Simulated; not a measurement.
# Calculated records

```
! title: Stretching the linear Li chain
! method: DFT RPBE, plane waves, PAW; relaxation of a chain's period (and 1 further level or step)
! program: unnamed code
! settings of one run: cutoff 420 eV, 1×1×34 k-mesh, Fermi-Dirac occupations, smearing width 0.05 eV, collinear spin, starting moments 0.5 μB
! cost: 11 runs, 2.1 min in all on 4 threads of Arm Neoverse V1, shared host (the runs of this entry)
! notes: Values taken over the cell’s volume include its vacuum. The program’s warnings: filled band counts differ across k points and seeded moment not kept. The lead’s cell of one atom keeps the chain straight and evenly spaced; a zigzag or dimerised form may lie lower.
! relaxed cell length: 3.029 Å
! conductance at period × 0.88: 1.000 G₀
! conductance at period × 1.0: 1.000 G₀
! conductance at period × 1.13: 1.000 G₀
! conductance at period × 1.3: 1.000 G₀
! absolute moment at period × 0.88: 0 μB
! absolute moment at period × 1.0: 0 μB
! absolute moment at period × 1.3: 0 μB
CELL_PARAMETERS angstrom
7.50000 0.00000 0.00000
0.00000 7.50000 0.00000
0.00000 0.00000 3.02882
ATOMIC_POSITIONS crystal
Li 0.50000 0.50000 0.00000
```

```
! title: linear Pt chain under tension and compression
! method: DFT LDA, plane waves, PAW; relaxation of a chain's period (and 2 further levels or steps)
! program: unnamed code
! settings of one run: cutoff 420 eV, 1×1×32 k-mesh, Fermi-Dirac occupations, smearing width 0.05 eV, collinear spin, starting moments 0.6 μB
! cost: 11 runs, 3.4 min in all on 4 threads of Arm Neoverse V1, shared host (the runs of this entry)
! notes: Values taken over the cell’s volume include its vacuum. The program’s warnings: seeded moment not kept. Spin-orbit coupling is left out. Spin-orbit coupling is left out, which matters for the bands of heavy atoms. No search over magnetic orders was made; another may lie lower. For the perfect chain only parallel moments were started; its antiparallel and spiral orders were not tested. The lead’s cell of one atom keeps the chain straight and evenly spaced; a zigzag or dimerised form may lie lower.
! relaxed cell length: 2.303 Å
! conductance at period × 0.88: 4.00 G₀
! conductance at period × 1.0: 4.00 G₀
! conductance at period × 1.13: 4.00 G₀
! conductance at period × 1.3: 2.89 G₀
! absolute moment at period × 0.88: 0 μB
! absolute moment at period × 1.0: 0 μB
! absolute moment at period × 1.3: 1.22 μB
CELL_PARAMETERS angstrom
7.50000 0.00000 0.00000
0.00000 7.50000 0.00000
0.00000 0.00000 2.30293
ATOMIC_POSITIONS crystal
Pt 0.50000 0.50000 0.00000
```

[Logs are printed without paths, hosts, clocks, repeated set-up lines and the standing remarks that a program may print on its own settings, such as how far it seeks lower states.]

[Hosts, paths, dates, database ids (printed as entryN), source tags and the programs' standing remarks are cut or masked in the printed files.]
